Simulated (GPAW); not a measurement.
## B chain with a Na atom bridging one bond: current against bias, fitted and tested on a withheld row

System: B chain with a Na atom bridging one bond, 12 B and 1 Na in the cell. Cell as run: a = 9.000, b = 9.000, c = 18.800 Å, angles 90.0, 90.0, 90.0°, 13 atoms. From the study “A B chain with a Na atom bridging one bond: transmission at several levels”.

Method: GPAW LCAO, PAW setups; Landauer transmission from Green's functions with principal layers (ASE), zero bias; GPAW LCAO, PAW setups; Landauer transmission from Green's functions with principal layers (ASE), zero bias (GPAW 26.7.0). Settings shared by all rows: DZP basis, PBE, grid spacing 0.2 Å, smearing width 0.1 eV, energies (-3, 3, 0.075) eV, broadening 0.0001 eV, 1×1×4 SCF mesh, 18 k-points along the leads, period 6.2 Å, temperature 300 K. The geometry was built from estimated bond lengths and not relaxed, so the numbers describe this model structure. The run had no spin polarisation, so a magnetic state, which chains and small molecules with open shells often have, wasn't tested. The currents use the zero-bias T(E) throughout, which holds only while the bias is small against the distance to the nearest feature.

Current through one cell, from the zero-bias transmission. not self-consistent under bias; the bias window is split evenly.

Computed values, one withheld:

```csv
bias (V),current (μA)
0.1,15.4
0.2,30.7
0.5,?
1,153.2
1.5,229.2
2,287.9
```

Q: Choose a law, fit it, and give the withheld current (bias = 0.5 V).

**Law.** With a transmission fixed at zero bias and a window split evenly, the current is odd in the bias: the first term is the conductance and the next ones follow the change of the transmission across the window. In symbols, I = c1 V + c3 V³ + c5 V⁵, with current in μA.

**Fit.** Least squares on 5 rows gives c1 = 150.883, c3 = 4.0694 and c5 = -1.4499.

| bias (V) | computed | fit | computed − fit |
| --- | --- | --- | --- |
| 0.1 | 15.4 | 15.09 | 0.31 |
| 0.2 | 30.7 | 30.21 | 0.49 |
| 1 | 153.2 | 153.50 | -0.30 |
| 1.5 | 229.2 | 229.05 | 0.15 |
| 2 | 287.9 | 287.92 | -0.02 |

In this fit the linear term is a conductance of 1.95 G₀ (G₀ = 77.48 μS).

**Prediction.** At bias = 0.5 V the law predicts 75.90 μA. The computed value is 76.7 μA, 0.80 above the prediction (1.0 % of it). The row lies between fitted rows, so this is an interpolation. The miss is 2.6 times the rms residual of the fit, 0.30.

Measured cost: 60 s on 1 thread of Arm Neoverse N1, shared host (GPAW, transmission, PBE, LCAO, NaB12, 13 atoms, k-mesh 1×1×4, basis dzp, transverse mesh 1×1).

[Logs are printed without paths, hosts, clocks, repeated set-up lines and the standing remarks that a program may print on its own settings, such as how far it seeks lower states.]

[Hosts, paths, dates, database ids (printed as entryN), source tags and the programs' standing remarks are cut or masked in the printed files.]
